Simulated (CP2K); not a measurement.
## Core excitations of disilane

Wanted: line positions and strengths at the Si L₂,₃ edge of disilane.

Program: CP2K 2026.2. Level of theory: linear-response TDDFT with core-valence separation, all-electron GAPW. Results are calculated unless marked as measured.

## (1) Set-up

Bond lengths: Si1–Si2 2.302 Å, Si1–H3 1.489 Å, Si1–H4 1.489 Å, Si1–H5 1.489 Å, Si2–H6 1.489 Å, Si2–H7 1.489 Å, Si2–H8 1.489 Å. Angles: Si1–Si2–H6 110.8°, Si1–Si2–H7 110.8°, Si1–Si2–H8 110.8°, H6–Si2–H7 108.1°, H6–Si2–H8 108.1°, H7–Si2–H8 108.1°, Si2–Si1–H3 110.8°, Si2–Si1–H4 110.8°, Si2–Si1–H5 110.8°, H3–Si1–H4 108.1°, H3–Si1–H5 108.1°, H4–Si1–H5 108.1°.

## (2) Relaxing the start structure

The start structure is a rough guess, built from the bonding pattern.

File run.inp:

```
&GLOBAL
  PROJECT mol
  RUN_TYPE GEO_OPT
  PRINT_LEVEL LOW
  PREFERRED_DIAG_LIBRARY SCALAPACK
&END GLOBAL
&MOTION
  &GEO_OPT
    OPTIMIZER BFGS
    MAX_ITER 60
    MAX_FORCE 6.0E-4
    MAX_DR 6.0E-3
    RMS_DR 3.0E-3
  &END GEO_OPT
&END MOTION
&FORCE_EVAL
  &DFT
    BASIS_SET_FILE_NAME BASIS_MOLOPT_UZH
    POTENTIAL_FILE_NAME POTENTIAL_UZH
    CHARGE 0
    &MGRID
      CUTOFF 320
      REL_CUTOFF 40
    &END MGRID
    &SCF
      EPS_SCF 1.0E-6
      MAX_SCF 60
    &END SCF
    &XC
      &XC_FUNCTIONAL PBE
      &END XC_FUNCTIONAL
    &END XC
  &END DFT
  &SUBSYS
    &CELL
      ABC 11 11 11
      PERIODIC XYZ
    &END CELL
    &TOPOLOGY
      &CENTER_COORDINATES
      &END CENTER_COORDINATES
    &END TOPOLOGY
    &COORD
      Si   -1.144900    0.116400   -0.017200
      Si    1.144900   -0.116400    0.017200
      H    -1.756300   -0.812800   -1.006600
      H    -1.529900    1.505700   -0.388300
      H    -1.727200   -0.183300    1.319700
      H     1.529900   -1.505600    0.388300
      H     1.756300    0.812800    1.006600
      H     1.727200    0.183300   -1.319700
    &END COORD
    &KIND Si
      BASIS_SET TZV2P-MOLOPT-PBE-GTH-q4
      POTENTIAL GTH-PBE-q4
    &END KIND
    &KIND H
      BASIS_SET TZV2P-MOLOPT-PBE-GTH-q1
      POTENTIAL GTH-PBE-q1
    &END KIND
  &END SUBSYS
&END FORCE_EVAL
```

Run with:

```bash
OMP_NUM_THREADS=2 cp2k.psmp -i run.inp -o run.out
```

Numbers of over 12 decimals in the logs are rounded to 6 here.

Output:

```text
 [... set-up and first SCF ...]
    13 DIIS/Diag.  0.42E-06    0.7     0.00000045       -11.3658593363 -1.84E-10
  *** SCF run converged in    13 steps ***
  Electronic density on regular grids:        -14.0000000002       -0.0000000002
  Core density on regular grids:               13.9999999981       -0.0000000019
  Total charge density on r-space grids:       -0.0000000021
  Total charge density g-space grids:          -0.0000000021
  Overlap energy of the core charge distribution:               5.09156e-08
[...]
Total charge density on r-space grids:       -0.0000000020
  Total charge density g-space grids:          -0.0000000020
  Overlap energy of the core charge distribution:               4.74894e-08
  Self energy of the core charge distribution:                -28.954613
  Core Hamiltonian energy:                                      7.226597
  Hartree energy:                                              14.815538
  Exchange-correlation energy:                                 -4.453686
  Total energy:                                               -11.366165
 ENERGY| Total FORCE_EVAL ( QS ) energy [hartree]            -11.366165
```

Run time: 27 s. Hardware: 2 threads of Arm Neoverse V2, shared host; peak memory 0.72 GiB; 46 s of CPU time.

The optimisation converged. Bond lengths (Å): Si1–Si2 2.336, Si–H 1.492.

## (3) Si L₂,₃ edge, PBEh(45%), aug-pc-1

One atom of each bonding pattern is excited: Si1 (bonded to Si and 3 H), counted 2 times.

File run.inp:

```
&GLOBAL
  PROJECT mol
  RUN_TYPE ENERGY
  PRINT_LEVEL LOW
  PREFERRED_DIAG_LIBRARY SCALAPACK
&END GLOBAL
&FORCE_EVAL
  &DFT
    BASIS_SET_FILE_NAME EMSL_BASIS_SETS
    POTENTIAL_FILE_NAME POTENTIAL
    AUTO_BASIS RI_XAS MEDIUM
    CHARGE 0
    &MGRID
      CUTOFF 300
      REL_CUTOFF 50
      NGRIDS 5
    &END MGRID
    &QS
      METHOD GAPW
    &END QS
    &POISSON
      PERIODIC NONE
      PSOLVER WAVELET
    &END POISSON
    &SCF
      SCF_GUESS ATOMIC
      EPS_SCF 1.0E-07
      MAX_SCF 60
    &END SCF
    &RELATIVISTIC
      METHOD ZORA
      ZORA_TYPE MP
      TRANSFORMATION ATOM
    &END RELATIVISTIC
    &XC
      &XC_FUNCTIONAL
        &HYB_GGA_XC_PBEH
          _BETA 0.45
        &END HYB_GGA_XC_PBEH
      &END XC_FUNCTIONAL
      &HF
        FRACTION 0.45
        &MEMORY
          MAX_MEMORY 3000
        &END MEMORY
      &END HF
    &END XC
    &XAS_TDP
      &DONOR_STATES
        DEFINE_EXCITED BY_INDEX
        ATOM_LIST 1
        STATE_TYPES 2p
        N_SEARCH 10
        LOCALIZE
      &END DONOR_STATES
      TAMM_DANCOFF T
      N_EXCITED 16
      EXCITATIONS RCS_SINGLET
      EXCITATIONS RCS_TRIPLET
      SOC
      GRID Si 150 200
      &KERNEL
        RI_REGION 3
        &XC_FUNCTIONAL
          &HYB_GGA_XC_PBEH
            _BETA 0.45
          &END HYB_GGA_XC_PBEH
        &END XC_FUNCTIONAL
        &EXACT_EXCHANGE
          FRACTION 0.45
        &END EXACT_EXCHANGE
      &END KERNEL
    &END XAS_TDP
    &LOCALIZE
    &END LOCALIZE
  &END DFT
  &SUBSYS
    &CELL
      ABC 12 12 12
      PERIODIC NONE
    &END CELL
    &TOPOLOGY
      &CENTER_COORDINATES
      &END CENTER_COORDINATES
    &END TOPOLOGY
    &COORD
      Si   -1.162055    0.118113   -0.017442
      Si    1.162052   -0.118111    0.017439
      H    -1.759966   -0.818354   -1.012565
      H    -1.532086    1.514011   -0.390595
      H    -1.730597   -0.185111    1.327747
      H     1.532089   -1.513989    0.390602
      H     1.759966    0.818349    1.012567
      H     1.730597    0.185093   -1.327753
    &END COORD
    &KIND Si
      BASIS_SET aug-pc-1
      POTENTIAL ALL
    &END KIND
    &KIND H
      BASIS_SET aug-pc-1
      POTENTIAL ALL
    &END KIND
  &END SUBSYS
&END FORCE_EVAL
```

Output:

```text
[banner, memory and clock lines left out]
 [... set-up lines ...]
 [... banner ...]
 TOTAL NUMBERS AND MAXIMUM NUMBERS
  Total number of            - Atomic kinds:                                   2
                             - Atoms:                                          8
                             - Shell sets:                                    46
                             - Shells:                                        52
                             - Primitive Cartesian functions:                 88
                             - Cartesian basis functions:                    112
                             - Spherical basis functions:                    108
  Maximum angular momentum of the orbital basis functions:                     2
 SCF PARAMETERS         Density guess:                                    ATOMIC
                        max_scf:                                              60
                        max_scf_history:                                       0
                        max_diis:                                              4
                        eps_scf:                                        1.00E-07
                        eps_scf_history:                                0.00E+00
                        eps_diis:                                       1.00E-01
                        eps_eigval:                                     1.00E-05
                        level_shift [a.u.]:                             0.000000
                        Mixing method:                           DIRECT_P_MIXING
                        No outer SCF
 Extrapolation method: initial_guess
 Number of electrons:                                                         34
 Number of occupied orbitals:                                                 17
 Number of molecular orbitals:                                                17
 Number of orbital functions:                                                108
 Number of independent orbital functions:                                    108
 SCF WAVEFUNCTION OPTIMIZATION
  Step     Update method      Time    Convergence         Total energy    Change
     1 P_Mix/Diag. 0.40E+00    4.0     0.27527520      -584.1367748779 -5.84E+02
     2 P_Mix/Diag. 0.40E+00    1.4     0.16234170      -584.0741851536  6.26E-02
     3 P_Mix/Diag. 0.40E+00    1.5     0.09576066      -584.0672650110  6.92E-03
     4 DIIS/Diag.  0.59E-02    1.5     0.07412412      -584.0745078591 -7.24E-03
     5 DIIS/Diag.  0.69E-03    1.4     0.00169201      -584.1025506471 -2.80E-02
     6 DIIS/Diag.  0.32E-03    1.4     0.00049653      -584.1025521558 -1.51E-06
     7 DIIS/Diag.  0.30E-03    1.5     0.00117728      -584.1025524657 -3.10E-07
     8 DIIS/Diag.  0.53E-04    1.5     0.00007860      -584.1025527377 -2.72E-07
     9 DIIS/Diag.  0.43E-05    1.5     0.00000844      -584.1025527456 -7.99E-09
    10 DIIS/Diag.  0.92E-06    1.5     0.00000109      -584.1025527457 -8.97E-11
    11 DIIS/Diag.  0.28E-06    1.5     0.00000020      -584.1025527457 -2.84E-12
    12 DIIS/Diag.  0.58E-07    1.5     0.00000009      -584.1025527457  2.27E-13
  *** SCF run converged in    12 steps ***
  Electronic density on regular grids:        -20.9183942426       13.0816057574
  Core density on regular grids:               34.0000000000       -0.0000000000
  Hard and soft densities (Lebedev):          -77.8340015179      -64.7523965426
  Total Rho_soft + Rho1_hard - Rho1_soft      -33.9999992179
  Total charge density (r-space):               0.0000007821
  Total Rho_soft + Rho0_soft (g-space):         0.0000003206
  Overlap energy of the core charge distribution:               1.63514e-07
  Self energy of the core charge distribution:               -259.783658
  Core Hamiltonian energy:                                   -322.821473
  Hartree energy:                                              66.404865
  Exchange-correlation energy:                                 -5.842087
  Hartree-Fock Exchange energy:                               -19.265310
  GAPW| Exc from hard and soft atomic rho1:                   -18.756998
  GAPW| local Eh = 1 center integrals:                        -24.037892
  Total energy:                                              -584.102553
  !===========================================================================!
  !                              XAS TDP                                      !
  !    Starting TDDFPT driven X-rays absorption spectroscopy calculations     !
  !===========================================================================!
  # Create and initialize the XAS_TDP environment
 LOCALIZE| The spread relative to a set of orbitals is computed
 LOCALIZE| Orbitals to be localized: Those with index between          1 and       10
 LOCALIZE| Spread defined by the Berry phase operator
 LOCALIZE| Optimal unitary transformation generated by Jacobi algorithm
  XAS_TDP| Reference calculation: Restricted Closed-Shell Kohn-Sham
  XAS_TDP| Tamm-Dancoff Approximation (TDA): On
  XAS_TDP| Transition Dipole Representation: VELOCITY
  XAS_TDP| EPS_PGF_XAS: 1.0E-05 (= EPS_PGF_ORB)
  XAS_TDP| EPS_FILTER: 1.0E-10
  XAS_TDP| Radial Grid(s) Info: Kind,  na,  nr
                                  Si, 150, 200
  XAS_TDP| RI Region's Radius:  3.00 Ang
  XAS_TDP| XC Kernel Functional(s) used for the kernel:
 [... set-up lines ...]
  XAS_TDP| Exact Exchange Kernel: Yes
  EXACT_EXCHANGE| Scale: 0.450
  EXACT_EXCHANGE| Potential : Coulomb
  EXACT_EXCHANGE| EPS_SCREENING: 1.0E-08
  XAS_TDP| Overlap matrix occupation:  1.00
  # Localizing core orbitals for better identification
    Spread Functional     sum_in -w_i ln(|z_in|^2)    sum_in w_i(1-|z_in|^2)
                          sum_in w_i(1-|z_in|^2)/n
    Initial Spread (Berry) :                52.1740673800       43.6759652886
                                             4.3675965289
    Localization by iterative Jacobi rotation
    Localization  for spin   1 converged in   3537 iterations
    Spread Functional     sum_in -w_i ln(|z_in|^2)    sum_in w_i(1-|z_in|^2)
                          sum_in w_i(1-|z_in|^2)/n
    Total Spread (Berry) :                   2.3779246672        2.3690489757
                                             0.2369048976
  # Diagonalize localized MOs wrt the KS matrix in the subspace of each excited
    atom for better donor state identification.
  # Assign the relevant subset of the   10  lowest energy MOs to excited atoms
                    Associated    Associated        Distance to   MO spread (Ang^2)
  Spin  MO index    atom index     atom kind    MO center (Ang)   -w_i ln(|z_ij|^2)
     1         1             1            Si          9.294E-07           4.681E-03
     1         3             1            Si          9.233E-05           1.074E-01
     1         5             1            Si          3.756E-05           1.016E-01
     1         6             1            Si          4.798E-05           1.016E-01
     1         7             1            Si          5.523E-05           1.016E-01
  # Integrating the xc kernel on the atomic grids ...
      Excited atom, natoms in RI_REGION:
                 1                    5
  # Computing the RI 3-center Coulomb integrals ...
  # Computing the RI 3-center Exchange integrals for batch    1(/   1) of 1 atoms of kind: Si
  # Start of calculations for donor state of type 2p for atom   1 of kind Si
    The following localized MO(s) have been associated with the donor state(s)
    based on the overlap with the components of a minimal STO basis:
                                             Spin   MO index     overlap(sum)
                                                1          5          1.72096
                                                1          6          1.64518
                                                1          7          1.43411
    The next best overlap for spin 1 is 0.00039 for MO with index    3
    Mulliken population analysis retricted to the associated MO(s) yields:
                                                  Spin  MO index     charge
                                                     1         5      1.000
                                                     1         6      1.000
                                                     1         7      1.000
    Calculations done:
    First singlet XAS excitation energy (eV):                101.185978
    First triplet XAS excitation energy (eV):                100.884454
    First SOC XAS excitation energy (eV):                    100.753717
  !===========================================================================!
  !     End of TDDFPT driven X-rays absorption spectroscopy calculations      !
  !===========================================================================!
 ENERGY| Total FORCE_EVAL ( QS ) energy [hartree]           -584.102553
```

It took 27 s on 2 threads; peak memory 1.2 GiB; 45 s of CPU time.

108 basis functions. The leading line of an atom is its first one with 35 % of the strongest within 2.5 eV of its lowest line over the strength cut. The first lines with a strength over 0.0003, states within 0.01 eV together:

```
                               atom  energy (eV)  states  strength, one atom
Si1 (bonded to Si and 3 H), 2 alike       100.94       3              0.0064
                                          100.97       2              0.0032
                                          101.09       4              0.0035
                                          101.19       3              0.0025
                                          101.24       2              0.0101
                                          101.29       3              0.0058
                                          101.35       2              0.0019
```

Broadened with Gaussians of full width 0.5 eV, alike atoms added (oscillator strength per eV; rows of zeros left out):

```
E (eV)    sum
100.50  0.005
100.75  0.033
101.00  0.090
101.25  0.125
101.50  0.115
101.75  0.117
102.00  0.077
102.25  0.021
102.50  0.022
102.75  0.028
103.00  0.028
103.25  0.033
103.50  0.018
103.75  0.016
104.00  0.026
104.25  0.026
104.50  0.041
104.75  0.043
105.00  0.023
```

## (4) GW2X correction, Si L₂,₃ edge

Changed: GW2X switched on. The orbitals of the earlier run with this functional and basis are copied in, so most of the SCF is skipped.

Edit run.inp of step 3 so:

```diff
@@ -25,3 +25,3 @@
     &SCF
-      SCF_GUESS ATOMIC
+      SCF_GUESS RESTART
       EPS_SCF 1.0E-07
@@ -72,2 +72,4 @@
       &END KERNEL
+      &GW2X
+      &END GW2X
     &END XAS_TDP
```

Output:

```text
 [... SCF ...]
 Total energy:                                              -584.102553
 [...]
  # Start of calculations for donor state of type 2p for atom   1 of kind Si
    The following localized MO(s) have been associated with the donor state(s)
    based on the overlap with the components of a minimal STO basis:
                                             Spin   MO index     overlap(sum)
                                                1          5          1.72096
                                                1          6          1.64518
                                                1          7          1.43413
    The next best overlap for spin 1 is 0.00039 for MO with index    3
    Mulliken population analysis retricted to the associated MO(s) yields:
                                                  Spin  MO index     charge
                                                     1         5      1.000
                                                     1         6      1.000
                                                     1         7      1.000
    - GW2X correction for donor MO with spin  1 and MO index    5:
                             iteration                convergence (eV)
                                     1                        6.609823
                                     2                        0.369653
                                     3                        0.000330
      Final GW2X shift for this donor MO (eV):   3.596828
    - GW2X correction for donor MO with spin  1 and MO index    6:
                             iteration                convergence (eV)
                                     1                        6.609822
[...]
Final GW2X shift for this donor MO (eV):   3.596824
    - GW2X correction for donor MO with spin  1 and MO index    7:
                             iteration                convergence (eV)
[...]
4                        0.061639
                                     5                        0.000039
      Final GW2X shift for this donor MO (eV):   3.572356
    Calculations done:
    First singlet XAS excitation energy (eV):                104.761253
    First triplet XAS excitation energy (eV):                104.472948
    First SOC XAS excitation energy (eV):                    104.341935
    Ionization potentials for XPS (GW2X + SOC):              108.039439
                                                             107.445492
                                                             107.420921
  !===========================================================================!
  !     End of TDDFPT driven X-rays absorption spectroscopy calculations      !
  !===========================================================================!
 ENERGY| Total FORCE_EVAL ( QS ) energy [hartree]           -583.049959
```

Run time: 12 s. Hardware: 2 threads; peak memory 1.2 GiB.

The closing ENERGY line (-583.050 Ha) differs from the SCF total energy (-584.103 Ha); it is printed after the GW2X step and isn't used here.

The lowest line over the strength cut lies at 104.52 eV, against 100.94 eV (PBEh(45%), aug-pc-1).

Core ionisation energies at this level: Si1 107.42/107.45/108.04 eV; the 2p½ level lies 0.61 eV above the 2p3/2 pair.

## (5) Another functional, Si L₂,₃ edge

Changed: functional from PBEh(45%) to BHandHLYP.

Edit run.inp of step 3 so:

```diff
@@ -36,8 +36,7 @@
       &XC_FUNCTIONAL
-        &HYB_GGA_XC_PBEH
-          _BETA 0.45
-        &END HYB_GGA_XC_PBEH
+        &HYB_GGA_XC_BHANDHLYP
+        &END HYB_GGA_XC_BHANDHLYP
       &END XC_FUNCTIONAL
       &HF
-        FRACTION 0.45
+        FRACTION 0.5
         &MEMORY
@@ -64,8 +63,7 @@
         &XC_FUNCTIONAL
-          &HYB_GGA_XC_PBEH
-            _BETA 0.45
-          &END HYB_GGA_XC_PBEH
+          &HYB_GGA_XC_BHANDHLYP
+          &END HYB_GGA_XC_BHANDHLYP
         &END XC_FUNCTIONAL
         &EXACT_EXCHANGE
-          FRACTION 0.45
+          FRACTION 0.5
         &END EXACT_EXCHANGE
```

Output:

```text
 [... SCF ...]
 Total energy:                                              -584.298745
 [...]
  # Start of calculations for donor state of type 2p for atom   1 of kind Si
    The following localized MO(s) have been associated with the donor state(s)
    based on the overlap with the components of a minimal STO basis:
                                             Spin   MO index     overlap(sum)
                                                1          5          1.35261
[...]
1         7      1.000
    Calculations done:
    First singlet XAS excitation energy (eV):                102.309679
    First triplet XAS excitation energy (eV):                102.019668
    First SOC XAS excitation energy (eV):                    101.887262
  !===========================================================================!
  !     End of TDDFPT driven X-rays absorption spectroscopy calculations      !
  !===========================================================================!
 ENERGY| Total FORCE_EVAL ( QS ) energy [hartree]           -584.298745
```

Elapsed: 29 s, on 2 threads; peak memory 1.2 GiB; 47 s of CPU time.

The lowest line over the strength cut lies at 102.07 eV, against 100.94 eV (PBEh(45%), aug-pc-1).

(Part 1 of 2 ends here.)

[Banner, clock and machine lines of the logs are left out without a mark of their own.]

[Logs are printed without paths, hosts, clocks, repeated set-up lines and the standing remarks that a program may print on its own settings, such as how far it seeks lower states.]

[Hosts, paths, dates, database ids (printed as entryN), source tags and the programs' standing remarks are cut or masked in the printed files.]
